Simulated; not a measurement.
# B on W(110): change of the work function

How does B on the hollow site change the work function of W(110) as the layer fills?

Program: an electronic-structure code. Level of theory: plane-wave DFT, PBE, built-in PAW. Results are calculated unless marked as measured.

Most raw output is cut from this account.

### 1. Set-up

The cell holds 4 atoms: 4 W. Cell: a = 2.737 Å, b = 2.737 Å, c = 24.703 Å, α = 90.0°, β = 90.0°, γ = 70.5°. Vacuum lies along c.

### 2. The clean slab

The bare slab comes first, as the zero from which every change is counted. The two lowest layers are held at bulk places and the upper ones relax. The dipole correction removes the false field that a one-sided slab makes across the periodic vacuum, so each face gets a flat vacuum level of its own.

Contents of input.yaml:

```yaml
crystal:
  lattice:
    - [2.2344574285, -1.58, 0.0]
    - [2.2344574285, 1.58, 0.0]
    - [0.0, 0.0, 24.7033722856]
  atoms:
    - { symbol: W, position: [0.0, 0.0, 0.3643227287] }
    - { symbol: W, position: [0.5, 0.5, 0.4547742429] }
    - { symbol: W, position: [0.0, 0.0, 0.5452257571] }
    - { symbol: W, position: [0.5, 0.5, 0.6356772713] }
kpoints:
  mp_grid: { grid: [12, 12, 1] }
hamiltonian:
  xc: pbe
scf:
  occupations: { method: fermi_dirac, width: 0.1 }
  convergence: { dr2_threshold: 1.0e-08 }
efield:
  axis: 3
  dipole_correction: true
  ramp_position: 0.97
  ramp_width: 0.06
relax:
  f_tol: 0.02
  max_steps: 60
  constraints: [{ sites: [0, 1] }]
output:
  write_potential: true
  write_density: true
  volumetric_format: npy
```

Run with:

```sh
dft run input.yaml --threads 4 --pin off --max-ram 16384MiB --backend cpu --events-out ev --progress --plain --runs-dir out
```

It took 30 s on 4 threads of Arm Neoverse V1, shared host; peak memory 0.59 GiB.

Relaxation path:

| step | energy less that of the first step (eV) | largest force component (eV/Å) |
| --- | --- | --- |
| 1 | 0.0000 | 0.6535 |
| 2 | 0.0440 | 1.3654 |
| 3 | -0.0126 | 0.0900 |
| 4 | -0.0130 | 0.0113 |

Relaxation step 2 was tried and not accepted.

The run keeps the 4 symmetry operations that it works with, so distortions that break them were not tested.

The atoms that moved most (Å):

| atom | dx | dy | dz | length |
| --- | --- | --- | --- | --- |
| W3 | 0.000 | 0.000 | 0.038 | 0.038 |

The relaxed structure:

```xyz
4
Lattice="2.2345 -1.5800 0.0000 2.2345 1.5800 0.0000 0.0000 0.0000 24.7034" Properties=species:S:1:pos:R:3
W     0.0000    0.0000    9.0000
W     2.2345    0.0000   11.2345
W     0.0000    0.0000   13.5068
W     2.2345    0.0000   15.6990
```

This step gave:

```
energy at zero smearing        : -41536.4168 eV
work function, upper face      : 4.845 eV
work function, lower face      : 4.899 eV
dipole along the normal        : 0.002118 e·Å
step between the vacuum levels : -0.05428 eV
```

Running mean over 2.234 Å of the planar mean; the ramp of the sawtooth is left out. The electron's electrostatic potential energy less the Fermi level by z:

| z (Å) | electron's electrostatic potential energy less the Fermi level (eV) |
| --- | --- |
| 3.5 | 4.90 |
| 4.0 | 4.90 |
| 4.5 | 4.90 |
| 5.0 | 4.89 |
| 5.5 | 4.86 |
| 6.0 | 4.75 |
| 6.5 | 4.41 |
| 7.0 | 3.30 |
| 7.5 | -0.135 |
| 8.0 | -5.75 |
| 8.5 | -10.5 |
| 9.0 | -12.2 |
| 9.5 | -12.5 |
| 10.0 | -12.6 |
| 10.5 | -12.7 |
| 11.0 | -12.7 |
| 11.5 | -12.7 |
| 12.0 | -12.5 |
| 12.5 | -12.4 |
| 13.0 | -12.6 |
| 13.5 | -12.8 |
| 14.0 | -13.0 |
| 14.5 | -13.1 |
| 15.0 | -12.9 |
| 15.5 | -12.5 |
| 16.0 | -11.5 |
| 16.5 | -7.95 |
| 17.0 | -2.27 |
| 17.5 | 2.24 |
| 18.0 | 4.06 |
| 18.5 | 4.61 |
| 19.0 | 4.78 |
| 19.5 | 4.82 |
| 20.0 | 4.84 |
| 20.5 | 4.84 |
| 21.0 | 4.84 |
| 21.5 | 4.84 |

The relaxation took 4 steps and lowered the energy by 0.013 eV; the largest force on the free atoms ends at 0.011 eV/Å.

The work function of the upper face is 4.84 eV.

### 3. The covered slab, k-mesh 4×4×1, coverage 0.111 ML

System of this step: BW36 (B/W(110)). The cell holds 37 atoms: 36 W and 1 B. Cell: a = 8.210 Å, b = 8.210 Å, c = 26.727 Å, α = 90.0°, β = 90.0°, γ = 70.5°. Vacuum lies along c.

The clean slab as it ended is repeated in the plane and the adsorbate is set on one face; the cell's size fixes the coverage, and the k-mesh shrinks with it to keep the sampling density about even. Adsorbate and upper layers relax, since the dipole depends on the height.

Contents of input.yaml:

```yaml
crystal:
  lattice:
    - [6.7033722855, -4.74, 0.0]
    - [6.7033722855, 4.74, 0.0]
    - [0.0, 0.0, 26.7266380145]
  atoms:
    - { symbol: W, position: [0.0, 0.0, 0.3367426908] }
    - { symbol: W, position: [0.1666666667, 0.1666666667, 0.4203468249] }
    - { symbol: W, position: [0.0, 0.0, 0.5053681906] }
    - { symbol: W, position: [0.1666666667, 0.1666666667, 0.5873900628] }
    - { symbol: W, position: [0.0, 0.3333333333, 0.3367426908] }
    - { symbol: W, position: [0.1666666667, 0.5, 0.4203468249] }
    - { symbol: W, position: [0.0, 0.3333333333, 0.5053681906] }
    - { symbol: W, position: [0.1666666667, 0.5, 0.5873900628] }
[... 25 atom lines left out ...]
    - { symbol: W, position: [0.8333333333, 0.8333333333, 0.4203468249] }
    - { symbol: W, position: [0.6666666667, 0.6666666667, 0.5053681906] }
    - { symbol: W, position: [0.8333333333, 0.8333333333, 0.5873900628] }
    - { symbol: B, position: [0.28, 0.28, 0.6632573092] }
kpoints:
  mp_grid: { grid: [4, 4, 1] }
hamiltonian:
  xc: pbe
scf:
  occupations: { method: fermi_dirac, width: 0.1 }
  convergence: { dr2_threshold: 1.0e-08 }
efield:
  axis: 3
  dipole_correction: true
  ramp_position: 0.97
  ramp_width: 0.06
relax:
  f_tol: 0.02
  max_steps: 60
  constraints:
    - { sites: [0, 1, 4, 5, 8, 9, 12, 13, 16, 17, 20, 21, 24, 25, 28, 29, 32, 33] }
output:
  write_potential: true
  write_density: true
  volumetric_format: npy
```

It took 29 min on 4 threads; peak memory 9.4 GiB; 1.9 h of CPU time.

Step by step:

| step | energy less that of the first step (eV) | largest force component (eV/Å) |
| --- | --- | --- |
| 1 | 0.0000 | 3.5761 |
| 2 | -0.9639 | 3.3724 |
| 3 | -1.5880 | 2.0078 |
| 4 | -1.9508 | 0.8813 |
| 5 | -2.1765 | 0.6324 |
| 6 | -2.3025 | 0.3705 |
| 7 | -2.3474 | 0.0350 |
| 8 | -2.3473 | 0.0402 |
| 9 | -2.3479 | 0.0153 |

Relaxation step 8 was tried and not accepted.

The run keeps the 2 symmetry operations that it works with, so distortions that break them were not tested.

The atoms that moved most (Å):

| atom | dx | dy | dz | length |
| --- | --- | --- | --- | --- |
| B37 | 0.714 | 0.000 | -0.774 | 1.053 |
| W20 | -0.091 | 0.000 | 0.096 | 0.132 |
| W4 | 0.090 | 0.000 | 0.096 | 0.132 |
| W8 | 0.000 | 0.104 | -0.005 | 0.104 |
| W16 | 0.000 | -0.104 | -0.005 | 0.104 |
| W36 | 0.000 | 0.000 | -0.048 | 0.048 |
| W11 | 0.000 | 0.025 | -0.039 | 0.047 |
| W27 | 0.000 | -0.025 | -0.039 | 0.047 |

The relaxed structure:

```xyz
37
Lattice="6.7034 -4.7400 0.0000 6.7034 4.7400 0.0000 0.0000 0.0000 26.7266" Properties=species:S:1:pos:R:3
W     0.0000    0.0000    9.0000
W     2.2345    0.0000   11.2345
W     0.0248    0.0000   13.5108
W     2.3246    0.0000   15.7947
W     2.2345    1.5800    9.0000
W     4.4689    1.5800   11.2345
W     2.2414    1.5852   13.5145
W     4.4693    1.6843   15.6945
W     4.4689    3.1600    9.0000
W     6.7034    3.1600   11.2345
W     4.4687    3.1853   13.4673
W     6.7443    3.1793   15.6970
W     2.2345   -1.5800    9.0000
W     4.4689   -1.5800   11.2345
W     2.2414   -1.5852   13.5145
W     4.4693   -1.6843   15.6945
W     4.4689    0.0000    9.0000
W     6.7034    0.0000   11.2345
W     4.4688    0.0000   13.4970
W     6.6128    0.0000   15.7945
W     6.7034    1.5800    9.0000
W     8.9378    1.5800   11.2345
W     6.6957    1.5850   13.5142
W     8.8967    1.5607   15.6973
W     4.4689   -3.1600    9.0000
W     6.7034   -3.1600   11.2345
W     4.4687   -3.1853   13.4673
W     6.7443   -3.1793   15.6970
W     6.7034   -1.5800    9.0000
W     8.9378   -1.5800   11.2345
W     6.6957   -1.5850   13.5142
W     8.8967   -1.5607   15.6973
W     8.9378    0.0000    9.0000
W    11.1723    0.0000   11.2345
W     8.9129    0.0000   13.5115
W    11.1725    0.0000   15.6506
B     4.4681    0.0000   16.9524
```

This step gave:

```yaml
energy_at_zero_smearing: -373983.7695 eV
work_function_upper_face: 5.026 eV
work_function_lower_face: 4.893 eV
dipole_along_the_normal: -0.04664 e·Å
step_between_the_vacuum_levels: 0.1328 eV
```

Running mean over 2.234 Å of the planar mean; the ramp of the sawtooth is left out. Table of electron's electrostatic potential energy less the Fermi level by z:

z (Å), electron's electrostatic potential energy less the Fermi level (eV) and a bar from the least value:
```
      3.5        4.9 ##############################
      4.0        4.9 ##############################
      4.5        4.9 ##############################
      5.0        4.9 ##############################
      5.5        4.9 ##############################
      6.0        4.7 ##############################
      6.5        4.4 #############################
      7.0        3.3 ###########################
      7.5       -0.1 #####################
      8.0       -5.8 ############
      8.5      -10.5 ####
      9.0      -12.2 #
      9.5      -12.5 #
     10.0      -12.6 
     10.5      -12.7 
     11.0      -12.7 
     11.5      -12.7 
     12.0      -12.5 #
     12.5      -12.4 #
     13.0      -12.6 
     13.5      -12.7 
     14.0      -12.8 
     14.5      -12.8 
     15.0      -12.7 
     15.5      -12.5 #
     16.0      -11.8 ##
     16.5       -8.5 #######
     17.0       -2.9 #################
     17.5        1.8 #########################
     18.0        3.8 ############################
     18.5        4.7 #############################
     19.0        4.9 ##############################
     19.5        5.0 ##############################
     20.0        5.0 ##############################
     20.5        5.0 ##############################
     21.0        5.0 ##############################
     21.5        5.0 ##############################
     22.0        5.0 ##############################
     22.5        5.0 ##############################
     23.0        5.0 ##############################
     23.5        5.0 ##############################
```

The relaxation took 9 steps and lowered the energy by 2.3 eV; the largest force on the free atoms ends at 0.015 eV/Å.

The covered face has 5.03 eV, +0.18 eV against the clean one; the bare back face has moved by -0.01 eV, a measure of how thin the slab is.

### 4. The covered slab, k-mesh 6×6×1, coverage 0.25 ML

System of this step: BW16 (B/W(110)). The cell holds 17 atoms: 16 W and 1 B. Its edges and angles: a = 5.473 Å, b = 5.473 Å, c = 26.727 Å, α = 90.0°, β = 90.0°, γ = 70.5°. Vacuum lies along c.

Another coverage, to see how the dipoles act on each other as their distance changes.

Contents of input.yaml:

```yaml
crystal:
  lattice:
    - [4.468914857, -3.16, 0.0]
    - [4.468914857, 3.16, 0.0]
    - [0.0, 0.0, 26.7266380145]
  atoms:
    - { symbol: W, position: [0.0, 0.0, 0.3367426908] }
    - { symbol: W, position: [0.25, 0.25, 0.4203468249] }
    - { symbol: W, position: [0.0, 0.0, 0.5053681906] }
    - { symbol: W, position: [0.25, 0.25, 0.5873900628] }
    - { symbol: W, position: [0.0, 0.5, 0.3367426908] }
    - { symbol: W, position: [0.25, 0.75, 0.4203468249] }
    - { symbol: W, position: [0.0, 0.5, 0.5053681906] }
    - { symbol: W, position: [0.25, 0.75, 0.5873900628] }
    - { symbol: W, position: [0.5, 0.0, 0.3367426908] }
    - { symbol: W, position: [0.75, 0.25, 0.4203468249] }
    - { symbol: W, position: [0.5, 0.0, 0.5053681906] }
    - { symbol: W, position: [0.75, 0.25, 0.5873900628] }
    - { symbol: W, position: [0.5, 0.5, 0.3367426908] }
    - { symbol: W, position: [0.75, 0.75, 0.4203468249] }
    - { symbol: W, position: [0.5, 0.5, 0.5053681906] }
    - { symbol: W, position: [0.75, 0.75, 0.5873900628] }
    - { symbol: B, position: [0.42, 0.42, 0.6632573092] }
kpoints:
  mp_grid: { grid: [6, 6, 1] }
hamiltonian:
  xc: pbe
scf:
  occupations: { method: fermi_dirac, width: 0.1 }
  convergence: { dr2_threshold: 1.0e-08 }
efield:
  axis: 3
  dipole_correction: true
  ramp_position: 0.97
  ramp_width: 0.06
relax:
  f_tol: 0.02
  max_steps: 60
  constraints: [{ sites: [0, 1, 4, 5, 8, 9, 12, 13] }]
output:
  dos: { projected: true, e_range: [-8, 4] }
  write_potential: true
  write_density: true
  volumetric_format: npy
  elf: true
```

The job ended after 7.8 min (4 threads; peak memory 2.9 GiB).

The steps of the relaxation:

| step | energy less that of the first step (eV) | largest force component (eV/Å) |
| --- | --- | --- |
| 1 | 0.0000 | 3.6101 |
| 2 | -0.9592 | 3.4595 |
| 3 | -1.6052 | 2.0638 |
| 4 | -1.9520 | 0.7537 |
| 5 | -2.1444 | 0.5910 |
| 6 | -2.2458 | 0.4305 |
| 7 | -2.2973 | 0.1123 |
| 8 | -2.2997 | 0.0533 |
| 9 | -2.2999 | 0.0037 |

The run keeps the 2 symmetry operations that it works with, so distortions that break them were not tested.

The atoms that moved most (Å):

| atom | dx | dy | dz | length |
| --- | --- | --- | --- | --- |
| B17 | 0.715 | 0.000 | -0.786 | 1.063 |
| W4 | 0.091 | 0.000 | 0.076 | 0.118 |
| W16 | -0.090 | 0.000 | 0.076 | 0.118 |
| W8 | 0.000 | 0.102 | -0.010 | 0.102 |
| W12 | 0.000 | -0.102 | -0.010 | 0.102 |
| W3 | 0.000 | 0.000 | -0.061 | 0.061 |
| W11 | 0.000 | 0.000 | 0.015 | 0.015 |
| W7 | 0.000 | 0.000 | 0.015 | 0.015 |

Final coordinates:

```cif
data_structure
_symmetry_space_group_name_H-M 'P 1'
_symmetry_Int_Tables_number 1
_cell_length_a 5.4733
_cell_length_b 5.4733
_cell_length_c 26.7266
_cell_angle_alpha 90.000
_cell_angle_beta 90.000
_cell_angle_gamma 70.529
_cell_volume 754.85
loop_
_atom_site_label
_atom_site_type_symbol
_atom_site_fract_x
_atom_site_fract_y
_atom_site_fract_z
_atom_site_occupancy
W1 W 0.00000 0.00000 0.33674 1
W2 W 0.25000 0.25000 0.42035 1
W3 W 0.00001 0.00001 0.50308 1
W4 W 0.26015 0.26015 0.59024 1
W5 W 0.00000 0.50000 0.33674 1
W6 W 0.25000 0.75000 0.42035 1
W7 W 0.99999 0.49998 0.50594 1
W8 W 0.23391 0.76613 0.58700 1
W9 W 0.50000 0.00000 0.33674 1
W10 W 0.75000 0.25000 0.42035 1
W11 W 0.49998 0.99999 0.50594 1
W12 W 0.76613 0.23391 0.58700 1
W13 W 0.50000 0.50000 0.33674 1
W14 W 0.75000 0.75000 0.42035 1
W15 W 0.50001 0.50001 0.50488 1
W16 W 0.73990 0.73990 0.59022 1
B17 B 0.50002 0.50002 0.63386 1
```

Numbers from this step:

- energy at zero smearing: -166301.6322 eV
- work function, upper face: 5.324 eV
- work function, lower face: 4.869 eV
- dipole along the normal: -0.07108 e·Å
- step between the vacuum levels: 0.4554 eV

The density of states has structure finer than the step of the table below, so its rows give means over 0.25 eV, whole bins alone (the curve runs from -8 to 1.98 eV). Peaks (eV: height): -3.130: 36.2, -3.070: 29.2, -2.800: 28.5, -2.710: 38.2, -2.500: 27.5, -2.260: 27.4, -1.440: 25.6.

Density of states against energy, zero at the Fermi level; means over each step:

energy (eV), density of states (states/eV a cell) and a bar:
```
    -7.75        2.9 ##
    -7.50        3.0 ##
    -7.25        2.2 #
    -7.00        1.6 
    -6.75        2.5 #
    -6.50        3.3 ##
    -6.25        3.0 ##
    -6.00        5.5 #####
    -5.75        9.3 ##########
    -5.50        8.8 #########
    -5.25       10.9 ############
    -5.00       12.9 ##############
    -4.75       13.5 ###############
    -4.50       18.2 #####################
    -4.25       12.9 ##############
    -4.00       12.6 ##############
    -3.75        9.2 ##########
    -3.50       10.0 ###########
    -3.25       21.0 #########################
    -3.00       24.9 ##############################
    -2.75       25.2 ##############################
    -2.50       20.0 #######################
    -2.25       20.5 ########################
    -2.00       20.3 ########################
    -1.75       22.1 ##########################
    -1.50       20.0 #######################
    -1.25       16.4 ###################
    -1.00       12.5 ##############
    -0.75       14.1 ################
    -0.50       13.9 ################
    -0.25       11.1 ############
     0.00       10.1 ###########
     0.25       11.3 ############
     0.50       12.0 #############
     0.75       13.1 ###############
     1.00       16.8 ###################
     1.25       17.7 ####################
     1.50       18.8 ######################
     1.75       20.3 ########################
```

Projected DOS per atom over height of the atomic layer and energy from the Fermi level. Layers: W4 W4 W4 W4 B from below.

Values in states/eV, 22 rows by 5 columns, each cell a mean:
```
1.14 1.22 1.09 1.12 0.41
1.04 1.08 1.06 1.11 0.30
1.06 0.73 0.71 0.91 0.35
0.91 0.49 0.49 0.68 0.35
0.87 0.41 0.41 0.62 0.60
1.01 0.49 0.60 0.88 0.94
1.12 0.37 0.45 1.01 0.56
1.63 0.82 0.78 1.34 0.63
1.56 1.04 1.16 1.37 0.57
1.21 1.16 1.11 1.34 0.55
1.41 1.39 1.34 1.30 0.68
0.86 1.61 1.57 0.94 0.47
0.48 0.56 0.64 0.61 0.33
0.75 0.81 0.83 0.72 0.25
0.89 1.24 1.10 0.80 0.26
0.50 0.99 0.91 0.61 0.23
0.38 0.80 0.80 0.36 0.12
0.30 0.53 0.48 0.21 0.12
0.14 0.19 0.28 0.11 0.16
0.09 0.14 0.16 0.08 0.20
0.06 0.16 0.08 0.17 0.48
0.05 0.14 0.11 0.26 0.60
```
Columns: height of the atomic layer (Å) from 9 to 16.9 (not evenly spaced); rows upwards: energy from the Fermi level (eV) from -7.96 to 1.95.

Valence density in the ca plane at fractional y = 0.500, with atoms of W and B within 0.2 Å of it. It is the smooth field of the valence electrons, not physical close to the nuclei.

Ten even steps from '0' (0.0 e/Å³) to '9' (5.0 e/Å³), each cell a mean:
```
39993100000027995100000000000000000000000000
14641000000013652000000000000000000000000000
01110000000001110000000000000000000000000000
00000000000000000000000000000000000000000000
01110000000001110000000000000000000000000000
14641000000013652000001110000000000000000000
39993100000028995100001110000000000000000000
49894100000039896100001100000000000000000000
27972000000016983100001110000000000000000000
02321000000001321000000100000000000000000000
00100000000000100000000000000000000000000000
00100000000000100000000000000000000000000000
02321000000001331000000000000000000000000000
27972000000015984100000000000000000000000000
49894100000029896100000000000000000000000000
```
Columns run along c (16.0 Å, from fractional 0.31 to 0.91 of the cell), rows up along a (5.5 Å). Atoms in or near the plane, at fractional coordinates: W at (0.34, 0.00), W at (0.51, 0.00), W at (0.34, 0.50), W at (0.50, 0.50), B at (0.63, 0.50).

ELF in the ca plane at fractional y = 0.500, with atoms of W and B within 0.2 Å of it. It is the smooth field of the valence electrons, not physical close to the nuclei.

Ten even steps from '0' (0.00) to '9' (0.79), each cell a mean:
```
77476355445348567345445542100000000000000000
47873454345426874354344443110000000000000000
44433554445543443454445554321000000000000000
55444554455654444554456787642100000000000000
34433554445533443454457999863100000000000000
47874454345436874344468889874210000000000000
77476365445358467344566315875210000000000000
86166365455367148344565103775210000000000000
58885354445338886344468657875210000000000000
35653454445534653354458999864200000000000000
54434554445654444554456898753100000000000000
54434554445654444554445666431000000000000000
35653454445434653354444543210000000000000000
58785354445337886344444442100000000000000000
86166355455358248445455542100000000000000000
```
Columns run along c (16.0 Å, from fractional 0.31 to 0.91 of the cell), rows up along a (5.5 Å). Atoms in or near the plane, at fractional coordinates: W at (0.34, 0.00), W at (0.51, 0.00), W at (0.34, 0.50), W at (0.50, 0.50), B at (0.63, 0.50).

Electrostatic potential energy in the ca plane at fractional y = 0.500, with atoms of W and B within 0.2 Å of it. With pseudopotentials it is smooth inside the atoms' cores, unlike the true potential.

Values in eV, 8 rows by 16 columns, each cell a mean:
```
-39 -30   3   4 -15 -48  -6   3   7   9  10  10  10  10  10  10
 -3  -1   3   2   2  -6   3   1   5   9  10  10  10  10  10  10
-11  -8   3   2  -2 -16   2   2   1   6   9  10  10  10  10  10
-46 -37   3   4 -21 -54  -7   4 -33 -11   9  10  10  10  10  10
-39 -31   3   3 -16 -47  -5   4 -22  -5   9  10  10  10  10  10
 -3  -1   3   2   2  -6   3   1   4   8   9  10  10  10  10  10
-11  -8   3   2  -1 -16   2   1   6   9  10  10  10  10  10  10
-46 -37   3   4 -19 -55  -8   4   7   9  10  10  10  10  10  10
```
Columns run along c (16.0 Å, from fractional 0.31 to 0.91 of the cell; values clipped at the 3rd and 97th percentile), rows up along a (5.5 Å). Atoms in or near the plane, at fractional coordinates: W at (0.34, 0.00), W at (0.51, 0.00), W at (0.34, 0.50), W at (0.50, 0.50), B at (0.63, 0.50).

The relaxation took 9 steps and lowered the energy by 2.3 eV; the largest force on the free atoms ends at 0.0037 eV/Å.

By hand: a sheet of dipoles makes a step −p/(ε₀A) in the electron's potential. With e/ε₀ = 180.95 V·Å, p = -0.07108 e·Å and A = 28.24 Å², that is −180.95 × (-0.07108) / 28.24 = +0.455 eV, and the two vacuum levels of the run differ by +0.455 eV.

The covered face has 5.32 eV, +0.48 eV against the clean one; the bare back face has moved by -0.03 eV, a measure of how thin the slab is.

[end of part 1 of 2]

[Logs are printed without paths, hosts, clocks, repeated set-up lines and the standing remarks that a program may print on its own settings, such as how far it seeks lower states.]

[Hosts, paths, dates, database ids (printed as entryN), source tags and the programs' standing remarks are cut or masked in the printed files.]

[Maps of the electrostatic potential energy from the program leave out the sawtooth potential of an applied field or a dipole correction, so their vacuum need not be flat; planar profiles and work functions include it.]

[The density of states shown here was stored with 400 of the rows of the run's finer table, so its peaks can read low, often by over a quarter, or be missed, and its means over a window can be off by a tenth or more.]
